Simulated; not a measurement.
# I(V) of Tc(0001) / 4.5 Å / 1 layer Pd(111) / 4.5 Å / Tc(0001), part 2 of 2

How does Tc(0001) / 4.5 Å / 1 layer Pd(111) / 4.5 Å / Tc(0001) conduct as the bias rises, and where does the voltage fall?

unnamed code; plane-wave DFT, PBE, PAW files; density and current solved under bias between two reservoirs (Landauer), atoms on ideal sites; PAW set dft+soft_1.

So far. Step 2 (With a voltage probe of 50 meV): The biased cycles converged, and the potential of a lead differs from one period to the next by at most 63 meV, more than the few hundredths of an eV wanted.

## 3. Coherent transport alone

The probe is taken away, which leaves coherent transport: elastic scattering and the film's resonances stay, the loss of phase and energy in the film goes, and states bound in the film are filled by rule, by the side they lie on.

Input file input.yaml:

```yaml
crystal:
  lattice:
    - [2.74, 0.0, 0.0]
    - [-1.37, 2.3729096064, 0.0]
    - [0.0, 0.0, 71.378]
  atoms:
    - { symbol: Tc, position: [0.3333333333, 0.6666666667, 0.0980694332] }
    - { symbol: Tc, position: [0.6666666667, 0.3333333333, 0.1288772451] }
    - { symbol: Tc, position: [0.3333333333, 0.6666666667, 0.159685057] }
    - { symbol: Tc, position: [0.6666666667, 0.3333333333, 0.190492869] }
    - { symbol: Tc, position: [0.3333333333, 0.6666666667, 0.2213006809] }
    - { symbol: Tc, position: [0.6666666667, 0.3333333333, 0.2521084928] }
    - { symbol: Tc, position: [0.3333333333, 0.6666666667, 0.2829163047] }
    - { symbol: Tc, position: [0.6666666667, 0.3333333333, 0.3137241167] }
    - { symbol: Tc, position: [0.3333333333, 0.6666666667, 0.3445319286] }
    - { symbol: Tc, position: [0.6666666667, 0.3333333333, 0.3753397405] }
    - { symbol: Tc, position: [0.3333333333, 0.6666666667, 0.4061475525] }
    - { symbol: Tc, position: [0.6666666667, 0.3333333333, 0.4369553644] }
    - { symbol: Pd, position: [0.0, 0.0, 0.5] }
    - { symbol: Tc, position: [0.6666666667, 0.3333333333, 0.5630446356] }
    - { symbol: Tc, position: [0.3333333333, 0.6666666667, 0.5938524475] }
    - { symbol: Tc, position: [0.6666666667, 0.3333333333, 0.6246602595] }
    - { symbol: Tc, position: [0.3333333333, 0.6666666667, 0.6554680714] }
    - { symbol: Tc, position: [0.6666666667, 0.3333333333, 0.6862758833] }
    - { symbol: Tc, position: [0.3333333333, 0.6666666667, 0.7170836953] }
    - { symbol: Tc, position: [0.6666666667, 0.3333333333, 0.7478915072] }
    - { symbol: Tc, position: [0.3333333333, 0.6666666667, 0.7786993191] }
    - { symbol: Tc, position: [0.6666666667, 0.3333333333, 0.809507131] }
    - { symbol: Tc, position: [0.3333333333, 0.6666666667, 0.840314943] }
    - { symbol: Tc, position: [0.6666666667, 0.3333333333, 0.8711227549] }
    - { symbol: Tc, position: [0.3333333333, 0.6666666667, 0.9019305668] }
kpoints:
  mp_grid: { grid: [8, 8, 1] }
hamiltonian:
  xc: pbe
  pseudopotentials: { kind: paw, paw: { Pd: "soft_1/Pd.paw" } }
scf:
  occupations: { method: fermi_dirac, width: 0.1 }
  max_iter: 80
output:
  current_voltage:
    leads: [[5, 7], [18, 20]]
    bias: [0.5]
    kmesh: [16, 16]
    de: 0.036
    electrode_ends: [11, 13]
  write_potential: true
  write_density: true
  volumetric_format: npy
```

The run is started by

```console
$ dft run input.yaml --threads 4 --pin off --max-ram 15360MiB --backend cpu --events-out ev --progress --plain --runs-dir out
```

Numbers of over 12 decimals in the logs are rounded to 6 here.

The program printed:

```text
[...]
Crystal: 25 atoms, lattice volume = 464.084 Å³
Basis set: ecut = 500 eV, 11421 PW (Γ)
Bands: 227, of which v1, the nominal top of the filled ones, is band 189 counted from 1 (188 counted from 0)
Symmetry: 12 space group operations
[...]
k-points: 10 of 64 (time reversal used)
[...]
SCF iter   1: F=—  HF=-136572.960694 eV  |F-HF|=—  |Δ(HF+E_count)|=         —  Δρ=2.12e-1  dr2=1.00e4  ethr=3.10e-3  ⟨swp⟩=6.6  Hψ=9404  notcnv=0  defer=1
[...]
SCF iter  14: F=-136521.456185 eV  HF=-136521.456185 eV  |F-HF|=2.10e-8  |Δ(HF+E_count)|=   8.29e-9  Δρ=8.51e-7  dr2=2.29e-8  ethr=2.65e-11  ⟨swp⟩=27.0  Hψ=14636  notcnv=0
SCF 1 converged in 14 iterations: F = -136521.456185 eV  dr2 = 2.29e-8
[...]
bias +0 V, iteration  1: dr2 2.48e-1 eV, mean Fermi level 16.1457 eV
bias +0 V, iteration  2: dr2 3.04e-3 eV, mean Fermi level 16.1472 eV
bias +0 V, iteration  3: dr2 6.59e-5 eV, mean Fermi level 16.1475 eV
bias +0 V, iteration  4: dr2 1.14e-5 eV, mean Fermi level 16.1475 eV
bias +0 V, iteration  5: dr2 2.08e-6 eV, mean Fermi level 16.1476 eV
bias +0 V, iteration  6: dr2 5.98e-8 eV, mean Fermi level 16.1476 eV
bias +0.5 V, iteration  1: dr2 9.69e2 eV, mean Fermi level 16.1604 eV
bias +0.5 V, iteration  2: dr2 1.00e1 eV, mean Fermi level 16.1496 eV
bias +0.5 V, iteration  3: dr2 3.68e-1 eV, mean Fermi level 16.1521 eV
bias +0.5 V, iteration  4: dr2 8.06e-3 eV, mean Fermi level 16.1542 eV
bias +0.5 V, iteration  5: dr2 1.25e-3 eV, mean Fermi level 16.1542 eV
bias +0.5 V, iteration  6: dr2 5.13e-5 eV, mean Fermi level 16.1544 eV
bias +0.5 V, iteration  7: dr2 9.01e-6 eV, mean Fermi level 16.1544 eV
bias +0.5 V, iteration  8: dr2 2.02e-6 eV, mean Fermi level 16.1544 eV
bias +0.5 V, iteration  9: dr2 1.68e-8 eV, mean Fermi level 16.1544 eV
transmission: 147 of 1470 steps passed
transmission: 294 of 1470 steps passed
[...]
transmission: 1470 of 1470 steps passed
[...]
SCF converged after 14 iterations
Free energy (F): -136521.456185 eV
[...]
Internal energy: -136520.607799 eV  (E = F + TS)
E sigma→0 (E₀):  -136521.031992 eV
Entropy (-TS):   -0.848385 eV (-33.935 meV/atom)
Fermi energy:    16.140852 eV
[...]
--- Band table (eV; the first three rows and the last of 10) ---
  k-point 0: bands = [... 185 lower, 15.1396, 15.1396, 15.1396, 15.2460, 15.2460, 15.2460, 15.2460, 15.4783, ... 34 higher]
  k-point 1: bands = [... 185 lower, 15.2885, 15.3220, 15.3280, 15.3287, 15.4241, 15.4241, 15.4631, 15.4896, ... 34 higher]
  k-point 2: bands = [... 185 lower, 15.6042, 15.6113, 15.6996, 15.6997, 15.9063, 15.9381, 15.9381, 16.1755, ... 34 higher]
  k-point 9: bands = [... 185 lower, 16.0003, 16.0003, 16.1004, 16.1004, 16.2758, 16.2759, 16.5999, 16.6001, ... 34 higher]
--- Current–voltage curve ---
[...]
electrodes : end at 31.19 and 40.19 Å
  density    : 375 bands, filled at a thermal energy of 1.000e-1 eV; current at 300 K
[...]
At 0 V the conductance is 4.4777e-6 S, 6.8869e13 S/m².
  At 0.5 V, more electrons lie in bound states, which couple to no lead and are filled by their side, than have moved since 0 V: before a thin film that holds them the field can be low. See output.current_voltage.electrode_ends.
```

Wall time 16 min (4 threads of Arm Neoverse V1, shared host); peak memory 5.3 GiB.

Numbers from this step:

```
conductance at 0 V                        : 6.89e13 S/m²
conductance at 0 V per cell               : 0.05779 G₀
current at 0.5 V                          : 1.75e-6 A
voltage drop at 0.5 V                     : 0.4713 V
I/V at the lowest positive bias, per cell : 0.04508 G₀
```

Cell area 6.502 Å². The current through one cell, I by bias:

| bias (V) | current through one cell, I (μA) |
| --- | --- |
| 0.000 | 0 |
| 0.500 | 1.75 |

Curves for up to five of the biases; the window between the two Fermi levels is ±V/2. The transmission per spin, zone mean by energy, zero at the mean Fermi level; read off at these points:

| energy (eV) | 0 V | 0.5 V |
| --- | --- | --- |
| -0.540 | - | 0.0576 |
| -0.504 | - | 0.0330 |
| -0.468 | - | 0.0513 |
| -0.432 | - | 0.0977 |
| -0.396 | - | 0.0599 |
| -0.360 | - | 0.104 |
| -0.324 | - | 0.0841 |
| -0.288 | 0.113 | 0.0626 |
| -0.252 | 0.0635 | 0.0393 |
| -0.216 | 0.0767 | 0.0350 |
| -0.180 | 0.0743 | 0.0428 |
| -0.144 | 0.0937 | 0.0541 |
| -0.108 | 0.0881 | 0.0498 |
| -0.072 | 0.0510 | 0.0552 |
| -0.036 | 0.0517 | 0.0225 |
| 0.000 | 0.0937 | 0.0220 |
| 0.036 | 0.0566 | 0.0795 |
| 0.072 | 0.0772 | 0.0590 |
| 0.108 | 0.117 | 0.0599 |
| 0.144 | 0.0978 | 0.0485 |
| 0.180 | 0.110 | 0.0432 |
| 0.216 | 0.113 | 0.0402 |
| 0.252 | 0.0847 | 0.0437 |
| 0.288 | 0.0884 | 0.0601 |
| 0.324 | - | 0.0498 |
| 0.360 | - | 0.0325 |
| 0.396 | - | 0.0280 |
| 0.432 | - | 0.0248 |
| 0.468 | - | 0.0269 |
| 0.504 | - | 0.0327 |
| 0.540 | - | 0.0386 |

Table of open channels of the leads at 0 V, zone mean by energy, zero at the Fermi level:

| energy (eV) | channels left | channels right |
| --- | --- | --- |
| -0.288 | 1.52 | 1.52 |
| -0.252 | 1.56 | 1.56 |
| -0.216 | 1.61 | 1.61 |
| -0.180 | 1.52 | 1.52 |
| -0.144 | 1.56 | 1.56 |
| -0.108 | 1.52 | 1.52 |
| -0.072 | 1.38 | 1.38 |
| -0.036 | 1.38 | 1.38 |
| 0.000 | 1.55 | 1.55 |
| 0.036 | 1.59 | 1.59 |
| 0.072 | 1.45 | 1.45 |
| 0.108 | 1.55 | 1.55 |
| 0.144 | 1.52 | 1.52 |
| 0.180 | 1.41 | 1.41 |
| 0.216 | 1.41 | 1.41 |
| 0.252 | 1.41 | 1.41 |
| 0.288 | 1.45 | 1.45 |

The Hartree potential energy less that at 0 V, planar mean, 0.5 V by z:

z (Å), Hartree potential energy less that at 0 V, planar mean, 0.5 V (eV) and a bar from the least value:
```
      2.5      0.130 ######################
      5.0      0.242 #############################
      7.5      0.256 ##############################
     10.0      0.257 ##############################
     12.5      0.257 ##############################
     15.0      0.255 ##############################
     17.5      0.252 ##############################
     20.0      0.247 #############################
     22.5      0.247 #############################
     25.0      0.235 #############################
     27.5      0.230 ############################
     30.0      0.222 ############################
     32.5      0.141 #######################
     35.0     -0.096 #########
     37.5     -0.101 #########
     40.0     -0.202 ###
     42.5     -0.220 #
     45.0     -0.226 #
     47.5     -0.228 #
     50.0     -0.233 #
     52.5     -0.235 #
     55.0     -0.240 
     57.5     -0.242 
     60.0     -0.243 
     62.5     -0.243 
     65.0     -0.244 
     67.5     -0.181 ####
     70.0     -0.060 ###########
```

The conductance at 0 V is 6.9e13 S/m², 7.0 % under the 7.4e13 S/m² of the last finished run.

## 4. Outcome

```json
{"conductance at 0 V, with the probe": "7.4e13 S/m²", "current density at 0.5 V, with the probe": "3.47e13 A/m²", "voltage drop at 0.5 V, with the probe": "0.470 V"}
```

What this shows: With the voltage probe the junction passes 3.5e13 A/m² at 0.5 V and has a conductance of 7.4e13 S/m² at 0 V. With 0.062 G0 per surface cell the junction lies between tunnelling and contact. 93.9 % of the bias falls between the cuts in the two leads at 0.5 V, the rest at the reservoirs. The leads' potential fails to repeat by up to 63 meV, more than the few hundredths of an eV wanted. On every other k-point the current with the probe differs by up to 22 % (at 0.5 V), so the mesh isn't converged. On every other k-point the current without the probe differs by up to 9.7 % (at 0.5 V), a sign, though no proof, that the mesh serves. With the voltage probe the current at 0.5 V is 1.29 times that of coherent transport alone; a probe lets electrons enter the film and leave at another wavevector and energy, and it also changes the film's filling under bias. Pd(111) is compressed by 0.38 % in plane to fit Tc(0001).

[Logs are printed without paths, hosts, clocks, repeated set-up lines and the standing remarks that a program may print on its own settings, such as how far it seeks lower states.]

[Hosts, paths, dates, database ids (printed as entryN), source tags and the programs' standing remarks are cut or masked in the printed files.]
